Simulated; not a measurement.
## Simulated STM of Cr(100)-c(2x2)-Gd surface alloy

Wanted: filled- and empty-state images of Cr(100)-c(2x2)-Gd surface alloy.

Method: plane-wave DFT, PBE, built-in PAW, in the first sound run; inputs show where later runs differ.

## Step 1: The structure

The cell holds 10 atoms: 9 Cr and 1 Gd. Cell: a = 4.073 Å, b = 4.073 Å, c = 23.972 Å, α = 90.0°, β = 90.0°, γ = 90.0°. Vacuum lies along c.

## Step 2: Relaxation

The structure is relaxed first, because levels and dipoles at a surface follow the positions of the outer atoms.

The input, input.yaml:

```yaml
crystal:
  lattice:
    - [4.0729350596, 0.0, 0.0]
    - [0.0, 4.0729350596, 0.0]
    - [0.0, 0.0, 23.972]
  atoms:
    - { symbol: Cr, position: [0.0, 0.0, 0.3545803437], spin: 2.0 }
    - { symbol: Cr, position: [0.5, 0.5, 0.3545803437], spin: 2.0 }
    - { symbol: Cr, position: [0.0, 0.5, 0.4146504255], spin: -2.0 }
    - { symbol: Cr, position: [0.5, 0.0, 0.4146504255], spin: -2.0 }
    - { symbol: Cr, position: [0.0, 0.0, 0.4747205073], spin: 2.0 }
    - { symbol: Cr, position: [0.5, 0.5, 0.4747205073], spin: 2.0 }
    - { symbol: Cr, position: [0.0, 0.5, 0.534790589], spin: -2.0 }
    - { symbol: Cr, position: [0.5, 0.0, 0.534790589], spin: -2.0 }
    - { symbol: Cr, position: [0.0, 0.0, 0.5948606708], spin: 2.0 }
    - { symbol: Gd, position: [0.5, 0.5, 0.6454196563], spin: 7.0 }
magnetization:
  spin_polarized: true
kpoints:
  mp_grid: { grid: [7, 7, 1] }
hamiltonian:
  xc: pbe
scf:
  occupations: { method: fermi_dirac, width: 0.1 }
  convergence: { dr2_threshold: 1.0e-08 }
efield:
  axis: 3
  dipole_correction: true
  ramp_position: 0.97
  ramp_width: 0.06
relax:
  f_tol: 0.015
  max_steps: 90
  constraints: [{ sites: [0, 1, 2, 3] }]
output:
  write_potential: true
  write_density: true
  volumetric_format: npy
```

Command:

```sh
> dft run input.yaml --threads 4 --pin off --max-ram 6144MiB --backend cpu --events-out ev --progress --plain --runs-dir out
```

Numbers of over 12 decimals in the logs are rounded to 6 here.

Output:

```text
Engine: dft, x86_64-unknown-linux-gnu
Pseudopotentials: kind: paw
Pseudopotential: Cr, paw, valence charge 14, recommended cutoff 420 eV (normal), Cr.paw
Pseudopotential: Gd, paw, valence charge 18, recommended cutoff 420 eV (normal), Gd.paw
Functional definition: PBE
  parameter kappa = 0.804
  parameter beta = 0.066725
  exchange = pbe_x(kappa = kappa, mu = beta*pi^2/3)
  correlation = pbe_c(beta = beta)
Crystal: 10 atoms, lattice volume = 397.667 Å³
Basis set: ecut = 420 eV, 7769 PW (Γ), exchange–correlation on 60×60×324 points (8 copies of the dense FFT grid, shifted against one another)
Bands: 102, of which v1, the nominal top of the filled ones, is band 72 counted from 1 (71 counted from 0)
Symmetry: 8 space group operations
k-points: 10 of 49
Non-local potential: Cr, projectors of the file, l = 0: 3, l = 1: 2, l = 2: 3, l = 3: 1
Non-local potential: Gd, projectors of the file, l = 0: 3, l = 1: 2, l = 2: 2, l = 3: 3
PAW form: soft (Blöchl's): semilocal exchange-correlation on the pseudo side does not see the compensation charge
PAW one-centre angular grid: Cr, 590 points (default); XC on 64 Gauss nodes
PAW one-centre angular grid: Gd, 590 points (default); XC on 64 Gauss nodes
Initial density: superposition of atomic densities (neutral atoms: chi_scale 0, normalization atom)
Starting moments: Σ|m| = 25 μB on 10 of 10 sites
Initial wavefunctions: pseudopotential atomic-orbital guess
Functional: x = pbe(κ = 0.804, μ = 0.219515), c = pbe(β = 0.066725)
SCF iter   1: F=—  HF=-39744.323389 eV  |F-HF|=—  |Δ(HF+E_count)|=         —  Δρ=5.69e-2 (↑5.27e-2 ↓5.69e-2)  dr2=6.59e1  dr2_m=8.80e-1  M=9.612 μB ∫|m|=21.164 μB  β_m=1.00  ethr=3.10e-3  p=0.000 e·Å  D=4.44e-9 V/Å  ΔV_dip=-0.00 eV  dr2_dipole=4.23e-2  V_vac-E_F(+/−)=6.28/6.28 eV  ⟨swp⟩=8.7  Hψ=9840  notcnv=0
Mixer restart at iter 1: flushing history
efield: sawtooth ramp at fractional position 0.9700 (set: `efield.ramp_position`, or a place that a band, a saddle search or an elastic batch's reference lends), width 0.0600; the density the first Hamiltonian is built on has a dipole p = 0.000 e·Å; the dipole correction subtracts the counter field D = 4.44e-9 V/Å, which shifts the + side's vacuum level by -0.00 eV against the − side's; the planar-averaged density in the ramp window peaks in size at 5.5e-6 e/Å³
preconditioner: auto → LDOS  [metal: Δε(μ)=0.028 eV  Ē_g=6.250 eV  σ=0.100 eV  W_gap=0.07  n_scr=88 (ndim 8)  ℏωp=15.6 eV  f_vac=0.558  D(μ)=8.50/eV (n_scr^D=50)]
spin=Collinear: LDOS preconditioning applied to the charge; magnetization (m = ρ↑ − ρ↓) channel mixes plain (no charge-response kernel on spin).
SCF iter   2: F=—  HF=-39727.902473 eV  |F-HF|=—  |Δ(HF+E_count)|=    1.64e1  Δρ=2.13e-2 (↑1.63e-2 ↓2.13e-2)  dr2=1.03e1  dr2_m=3.06e-1  M=9.934 μB ∫|m|=22.470 μB  β_m=0.35  ethr=3.10e-3  p=0.036 e·Å  D=1.64e-2 V/Å  ΔV_dip=-0.39 eV  dr2_dipole=8.87e-3  V_vac-E_F(+/−)=4.75/5.14 eV  ⟨swp⟩=3.0  Hψ=5256  notcnv=0  defer=23
density mixer auto → msr1: a metal under ldos (density of states about μ 2.64 of a free-electron gas's, 88 screened modes)
SCF iter   3: F=—  HF=-39726.370664 eV  |F-HF|=—  |Δ(HF+E_count)|=    1.53e0  Δρ=1.41e-2 (↑1.20e-2 ↓1.41e-2)  dr2=1.12e0  dr2_m=4.23e-1  M=10.178 μB ∫|m|=22.944 μB  β_m=0.58  ethr=3.10e-3  p=0.073 e·Å  D=3.33e-2 V/Å  ΔV_dip=-0.80 eV  dr2_dipole=3.50e-2  V_vac-E_F(+/−)=3.60/4.40 eV  ⟨swp⟩=3.2  Hψ=3523  notcnv=0
SCF iter   4: F=—  HF=-39726.563718 eV  |F-HF|=—  |Δ(HF+E_count)|=   1.93e-1  Δρ=5.63e-3 (↑5.34e-3 ↓5.63e-3)  dr2=1.44e-1  dr2_m=9.96e-2  M=10.559 μB ∫|m|=23.361 μB  β_m=0.79  ethr=7.80e-4  p=0.102 e·Å  D=4.63e-2 V/Å  ΔV_dip=-1.11 eV  dr2_dipole=4.84e-2  V_vac-E_F(+/−)=2.83/3.94 eV  ⟨swp⟩=4.0  Hψ=4041  notcnv=0
SCF iter   5: F=—  HF=-39727.065542 eV  |F-HF|=—  |Δ(HF+E_count)|=         —  Δρ=1.69e-2 (↑1.69e-2 ↓1.39e-2)  dr2=1.78e-1  dr2_m=8.40e-1  M=11.262 μB ∫|m|=25.832 μB  β_m=1.00  ethr=1.00e-4  p=0.090 e·Å  D=4.08e-2 V/Å  ΔV_dip=-0.98 eV  dr2_dipole=1.11e-2  V_vac-E_F(+/−)=2.75/3.73 eV  ⟨swp⟩=2.5  Hψ=4132  notcnv=0  κ⁻¹=7.0e-4(r=3)
SCF iter   6: F=—  HF=-39726.886839 eV  |F-HF|=—  |Δ(HF+E_count)|=   1.79e-1  Δρ=5.34e-3 (↑5.34e-3 ↓4.65e-3)  dr2=1.87e-1  dr2_m=4.45e-2  M=11.302 μB ∫|m|=26.243 μB  β_m=0.79  ethr=3.47e-5  p=0.078 e·Å  D=3.53e-2 V/Å  ΔV_dip=-0.85 eV  dr2_dipole=4.58e-3  V_vac-E_F(+/−)=2.91/3.75 eV  ⟨swp⟩=3.0  Hψ=4823  notcnv=0
SCF iter   7: F=—  HF=-39726.845769 eV  |F-HF|=—  |Δ(HF+E_count)|=   4.11e-2  Δρ=2.27e-3 (↑2.27e-3 ↓1.83e-3)  dr2=6.88e-2  dr2_m=9.84e-3  M=11.232 μB ∫|m|=25.832 μB  β_m=0.66  ethr=3.47e-5  p=0.087 e·Å  D=3.95e-2 V/Å  ΔV_dip=-0.95 eV  dr2_dipole=2.07e-2  V_vac-E_F(+/−)=2.86/3.81 eV  ⟨swp⟩=2.5  Hψ=4202  notcnv=0
SCF iter   8: F=—  HF=-39726.835649 eV  |F-HF|=—  |Δ(HF+E_count)|=   1.01e-2  Δρ=8.41e-4 (↑7.37e-4 ↓8.41e-4)  dr2=8.56e-3  dr2_m=1.57e-3  M=11.251 μB ∫|m|=25.845 μB  β_m=0.67  ethr=3.47e-5  p=0.084 e·Å  D=3.83e-2 V/Å  ΔV_dip=-0.92 eV  dr2_dipole=2.44e-3  V_vac-E_F(+/−)=2.85/3.76 eV  ⟨swp⟩=2.0  Hψ=3325  notcnv=0
SCF iter   9: F=—  HF=-39726.835074 eV  |F-HF|=—  |Δ(HF+E_count)|=   5.75e-4  Δρ=6.08e-4 (↑6.08e-4 ↓4.59e-4)  dr2=2.11e-3  dr2_m=6.76e-4  M=11.268 μB ∫|m|=25.890 μB  β_m=0.56  ethr=5.94e-6  p=0.083 e·Å  D=3.76e-2 V/Å  ΔV_dip=-0.90 eV  dr2_dipole=4.58e-4  V_vac-E_F(+/−)=2.83/3.73 eV  ⟨swp⟩=2.1  Hψ=2866  notcnv=0
SCF iter  10: F=—  HF=-39726.834673 eV  |F-HF|=—  |Δ(HF+E_count)|=   4.01e-4  Δρ=1.30e-4 (↑1.30e-4 ↓8.93e-5)  dr2=1.21e-4  dr2_m=2.70e-5  M=11.274 μB ∫|m|=25.917 μB  β_m=0.56  ethr=1.46e-6  p=0.081 e·Å  D=3.70e-2 V/Å  ΔV_dip=-0.89 eV  dr2_dipole=3.61e-5  V_vac-E_F(+/−)=2.83/3.72 eV  ⟨swp⟩=3.5  Hψ=4178  notcnv=0
SCF iter  11: F=—  HF=-39726.834698 eV  |F-HF|=—  |Δ(HF+E_count)|=   2.49e-5  Δρ=7.94e-5 (↑6.90e-5 ↓7.94e-5)  dr2=4.84e-5  dr2_m=1.69e-5  M=11.276 μB ∫|m|=25.925 μB  β_m=0.75  ethr=8.40e-8  p=0.080 e·Å  D=3.66e-2 V/Å  ΔV_dip=-0.88 eV  dr2_dipole=2.31e-5  V_vac-E_F(+/−)=2.84/3.72 eV  ⟨swp⟩=2.1  Hψ=2794  notcnv=0
SCF iter  12: F=—  HF=-39726.834739 eV  |F-HF|=—  |Δ(HF+E_count)|=   4.18e-5  Δρ=5.64e-5 (↑5.38e-5 ↓5.64e-5)  dr2=1.19e-5  dr2_m=8.71e-6  M=11.280 μB ∫|m|=25.936 μB  β_m=0.71  ethr=3.36e-8  p=0.079 e·Å  D=3.61e-2 V/Å  ΔV_dip=-0.87 eV  dr2_dipole=1.72e-8  V_vac-E_F(+/−)=2.84/3.71 eV  ⟨swp⟩=2.0  Hψ=3138  notcnv=0
[...]
SCF iter   4: F=—  HF=-39727.094272 eV  |F-HF|=—  |Δ(HF+E_count)|=   1.37e-5  Δρ=4.25e-5 (↑4.25e-5 ↓3.67e-5)  dr2=6.10e-6  dr2_m=3.98e-6  M=11.721 μB ∫|m|=24.363 μB  β_m=0.57  ethr=7.76e-8  p=0.074 e·Å  D=3.37e-2 V/Å  ΔV_dip=-0.81 eV  dr2_dipole=5.27e-9  V_vac-E_F(+/−)=2.89/3.70 eV  ⟨swp⟩=2.0  Hψ=2974  notcnv=0  defer=5
SCF iter   5: F=—  HF=-39727.094274 eV  |F-HF|=—  |Δ(HF+E_count)|=   2.81e-6  Δρ=1.79e-5 (↑1.79e-5 ↓1.60e-5)  dr2=3.65e-6  dr2_m=9.05e-7  M=11.722 μB ∫|m|=24.366 μB  β_m=0.64  ethr=4.24e-9  p=0.074 e·Å  D=3.37e-2 V/Å  ΔV_dip=-0.81 eV  dr2_dipole=9.28e-7  V_vac-E_F(+/−)=2.89/3.70 eV  ⟨swp⟩=2.5  Hψ=3502  notcnv=0  defer=5
SCF iter   6: F=—  HF=-39727.094275 eV  |F-HF|=—  |Δ(HF+E_count)|=   9.56e-7  Δρ=8.88e-6 (↑8.88e-6 ↓8.09e-6)  dr2=5.11e-7  dr2_m=1.56e-7  M=11.722 μB ∫|m|=24.366 μB  β_m=0.70  ethr=2.53e-9  p=0.074 e·Å  D=3.36e-2 V/Å  ΔV_dip=-0.81 eV  dr2_dipole=2.01e-8  V_vac-E_F(+/−)=2.89/3.70 eV  ⟨swp⟩=2.0  Hψ=2576  notcnv=0  defer=5
SCF iter   7: F=—  HF=-39727.094276 eV  |F-HF|=—  |Δ(HF+E_count)|=   3.21e-7  Δρ=8.09e-6 (↑7.29e-6 ↓8.09e-6)  dr2=1.93e-7  dr2_m=1.74e-7  M=11.722 μB ∫|m|=24.368 μB  β_m=0.72  ethr=3.55e-10  p=0.074 e·Å  D=3.36e-2 V/Å  ΔV_dip=-0.81 eV  dr2_dipole=8.76e-9  V_vac-E_F(+/−)=2.89/3.70 eV  ⟨swp⟩=2.9  Hψ=3720  notcnv=0  defer=5
SCF iter   8: F=—  HF=-39727.094276 eV  |F-HF|=—  |Δ(HF+E_count)|=   8.36e-8  Δρ=5.24e-6 (↑5.24e-6 ↓3.22e-6)  dr2=1.72e-7  dr2_m=5.53e-8  M=11.722 μB ∫|m|=24.368 μB  β_m=0.69  ethr=1.34e-10  p=0.074 e·Å  D=3.36e-2 V/Å  ΔV_dip=-0.81 eV  dr2_dipole=4.31e-8  V_vac-E_F(+/−)=2.89/3.70 eV  ⟨swp⟩=3.0  Hψ=3940  notcnv=0  defer=5
SCF iter   9: F=—  HF=-39727.094276 eV  |F-HF|=—  |Δ(HF+E_count)|=   6.02e-9  Δρ=1.91e-6 (↑1.91e-6 ↓1.40e-6)  dr2=2.88e-8  dr2_m=8.38e-9  M=11.722 μB ∫|m|=24.368 μB  β_m=0.71  ethr=1.19e-10  p=0.074 e·Å  D=3.36e-2 V/Å  ΔV_dip=-0.81 eV  dr2_dipole=8.00e-9  V_vac-E_F(+/−)=2.89/3.70 eV  ⟨swp⟩=2.2  Hψ=2938  notcnv=0  defer=5
SCF iter  10: F=—  HF=-39727.094276 eV  |F-HF|=—  |Δ(HF+E_count)|=   4.05e-9  Δρ=6.62e-7 (↑6.62e-7 ↓6.13e-7)  dr2=1.32e-9  dr2_m=1.22e-9  M=11.722 μB ∫|m|=24.369 μB  β_m=0.73  ethr=2.00e-11  p=0.074 e·Å  D=3.36e-2 V/Å  ΔV_dip=-0.81 eV  dr2_dipole=1.73e-10  V_vac-E_F(+/−)=2.89/3.70 eV  ⟨swp⟩=2.8  Hψ=3918  notcnv=0  defer=5
SCF iter  11: F=—  HF=-39727.094276 eV  |F-HF|=—  |Δ(HF+E_count)|=   2.31e-9  Δρ=2.46e-7 (↑2.29e-7 ↓2.46e-7)  dr2=5.45e-10  dr2_m=1.60e-10  M=11.722 μB ∫|m|=24.369 μB  β_m=0.81  ethr=1.00e-12  p=0.074 e·Å  D=3.36e-2 V/Å  ΔV_dip=-0.81 eV  dr2_dipole=1.03e-10  V_vac-E_F(+/−)=2.89/3.70 eV  ⟨swp⟩=3.1  Hψ=4269  notcnv=0  defer=5
SCF iter  12: F=-39727.094276 eV  HF=-39727.094276 eV  |F-HF|=2.91e-9  |Δ(HF+E_count)|=  8.59e-10  Δρ=4.31e-7 (↑4.31e-7 ↓2.81e-7)  dr2=2.73e-9  dr2_m=6.44e-11  M=11.723 μB ∫|m|=24.369 μB  ethr=1.00e-12  p=0.074 e·Å  D=3.36e-2 V/Å  ΔV_dip=-0.81 eV  dr2_dipole=1.68e-10  V_vac-E_F(+/−)=2.89/3.70 eV  ⟨swp⟩=5.5  Hψ=11325  notcnv=0
SCF 5 converged in 12 iterations: F = -39727.094276 eV  dr2 = 2.73e-9
relax step   5: F+E_penalty+E_count = -39727.09427568 eV  Δ(F+E_penalty+E_count) = -1.128e-4 eV  max|allowed force component| = 7.259e-3 eV/Å  Δτ_max = 0.0073 Å  (12 SCF iters, accepted)
NSCF: frozen V_eff on 10 k-points
the band table was solved once a step of the walk had ended and its energy, with any forces and stress, was formed, with the checks that follow a solve (8843 applications of the Hamiltonian). They found nothing against the state; the energy, forces and stress were not computed again (output.eigenvalues in the input reference)
WARN: The output density's exchange-correlation potential varies sharply where the density is thin. Do not read a vacuum level from v_tot or v_xc, or from such a field of the output density. On a cell that repeats whose density bears no net charge and no dipole along the vacuum's axis use v_es (v_loc + v_h of the components); under efield.dipole_correction with no amplitude use v_es + v_field, which holds any externa [...]
SCF converged after 12 iterations
Magnetization: 11.7225 μB (77.8613 up, 66.1387 down)
Absolute magnetization: 24.3687 μB (∫|ρ↑−ρ↓|, with the PAW one-centre terms)
Spin contamination: 3.5551 ħ² per cell (⟨S²⟩ above its minimum at these occupations)
Per-site moments (μB) at R_I (Å): [(2.619180, 1.028838), (2.586867, 1.028838), (-1.584085, 1.023131), (-1.584085, 1.023131), (1.288960, 1.023131), (1.163710, 1.014571), (-1.271861, 0.989986), (-1.271861, 0.989986), (1.576144, 0.989986), (7.047704, 1.259571)]
Free energy (F): -39727.094276 eV
Harris-Foulkes:  -39727.094276 eV  (|F-HF|=2.91e-9)
Internal energy: -39726.833082 eV  (E = F + TS)
E sigma→0 (E₀):  -39726.963679 eV
Entropy (-TS):   -0.261194 eV (-26.119 meV/atom)
Fermi energy:    4.040938 eV
Dipole field:    D = 0.033629 V/Å  (p = 0.073904 e·Å, saw-weighted, corrected)
Work function:   Φ+ = 2.8913 eV   Φ− = 3.6975 eV
Levels:          The Fermi level and band energies are counted from a zero that moves with the ramp; work functions are not
--- Per-component energies (eV) ---
  E_band       = -3374.241158
  E_kinetic    = 3483.672623
  E_local      = -221362.791956  (includes V_loc(G=0)·N_el)
  E_nonlocal   = 1017.324208
  E_hartree    = 108806.991491
  E_xc         = -1484.427464
  E_vxc        = -1848.288027  (∫ρ·V_xc dr)
  E_paw        = -17218.429016  (= ΣΔE_a)
  E_vpaw       = -2280.215881  (= ΣTr[D̂ρ^β])
  E_aug_tail   = 0.003348  (compensation charges beyond the density's cutoff)
  E_efield     = 0.001243  (sawtooth field / dipole correction)
  E_vefield    = 2.072545  (∫n·V_field dr)
  E_ewald      = 87030.822442
  E_smearing   = -0.261194  (= −TS)
  E_closure    = 0.000000  (closes the sum)
  Σ components = -39727.094276   (vs F -39727.094276, Δ=0.00e0)
--- Forces (eV/Å), atoms counted from 1 ---
  atom   1  Cr     0.00000000    -0.00000000     0.33668860
  atom   2  Cr     0.00000000     0.00000000     0.60555817
  atom   3  Cr    -0.00000000     0.00000000    -0.47083575
  atom   4  Cr    -0.00000000    -0.00000000    -0.47083575
  atom   5  Cr     0.00000000    -0.00000000     0.00368569
  atom   6  Cr     0.00000000     0.00000000     0.00725945
  atom   7  Cr    -0.00000000     0.00000000    -0.00645782
  atom   8  Cr     0.00000000     0.00000000    -0.00645782
  atom   9  Cr    -0.00000000    -0.00000000    -0.00062706
  atom  10  Gd     0.00000000    -0.00000000     0.00198226
  max |Σ_I F_I| component: 4.00e-5 eV/Å
--- Band table (eV; the first three rows and the last of 20) ---
  k-point 0 ↑: bands = [... 68 lower, 3.1254, 3.1472, 3.1472, 3.1623, 3.2865, 3.2865, 3.4986, 3.9587, ... 26 higher]
  k-point 1 ↑: bands = [... 68 lower, 2.9404, 3.0529, 3.1342, 3.1492, 3.2448, 3.3500, 3.6003, 3.7622, ... 26 higher]
  k-point 2 ↑: bands = [... 68 lower, 2.7850, 2.8350, 2.9156, 2.9530, 3.0185, 3.2634, 3.4617, 3.5758, ... 26 higher]
  k-point 9 ↓: bands = [... 68 lower, 4.6264, 4.6578, 4.6814, 4.7284, 4.7527, 4.7571, 4.8073, 4.8953, ... 26 higher]
--- Relaxed structure (5 steps of the walk, 5 accepted, 0 SCFs on fresh bases) ---
  F+E_penalty+E_count = -39727.09427568 eV   max|allowed force component| = 7.259e-3 eV/Å
  atoms:
    - { symbol: Cr, position: [0.0, 0.0, 0.354580] }
    - { symbol: Cr, position: [0.5, 0.5, 0.354580] }
    - { symbol: Cr, position: [0.0, 0.5, 0.414650] }
    - { symbol: Cr, position: [0.5, 0.0, 0.414650] }
    - { symbol: Cr, position: [-1.1495880224348235e-18, 0, 0.473715] }
    - { symbol: Cr, position: [0.5, 0.5, 0.477737] }
    - { symbol: Cr, position: [5.5045972082905375e-19, 0.5, 0.535272] }
    - { symbol: Cr, position: [0.5, 0, 0.535272] }
    - { symbol: Cr, position: [-7.5638683103407e-18, 0, 0.588246] }
    - { symbol: Gd, position: [0.5, 0.5, 0.630572] }
```

It took 2.1 min on 4 threads of Intel Xeon Platinum 8488C (Sapphire Rapids), shared host; peak memory 1.6 GiB.

Relaxation path:

```csv
step,energy less that of the first step (eV),largest force component (eV/Å)
1,0.0000,0.8630
2,-0.1932,0.5184
3,-0.2563,0.1574
4,-0.2594,0.0164
5,-0.2595,0.0073
```

The run keeps the 8 symmetry operations that it works with, so distortions that break them were not tested.

The atoms that moved most (Å):

```csv
atom,dx,dy,dz,length
Gd10,0.000,0.000,-0.356,0.356
Cr9,0.000,0.000,-0.159,0.159
Cr6,0.000,0.000,0.072,0.072
Cr5,0.000,0.000,-0.024,0.024
Cr8,0.000,0.000,0.012,0.012
Cr7,0.000,0.000,0.012,0.012
```

This step gave:

- energy at zero smearing: -39726.9637 eV
- total moment: 11.72 μB
- work function, upper face: 2.891 eV
- work function, lower face: 3.697 eV
- dipole along the normal: 0.07390 e·Å
- step between the vacuum levels: -0.8061 eV

Site moment by atom:

```csv
atom,site moment (μB)
Cr1,2.62
Cr2,2.59
Cr3,-1.58
Cr4,-1.58
Cr5,1.29
Cr6,1.16
Cr7,-1.27
Cr8,-1.27
Cr9,1.58
Gd10,7.05
```

The relaxation took 5 steps and lowered the energy by 0.26 eV; the largest force on the free atoms ends at 0.0073 eV/Å.

The work function of the upper face is 2.89 eV.

(Part 1 of 3 ends here.)

[Logs are printed without paths, hosts, clocks, repeated set-up lines and the standing remarks that a program may print on its own settings, such as how far it seeks lower states.]

[Hosts, paths, dates, database ids (printed as entryN), source tags and the programs' standing remarks are cut or masked in the printed files.]
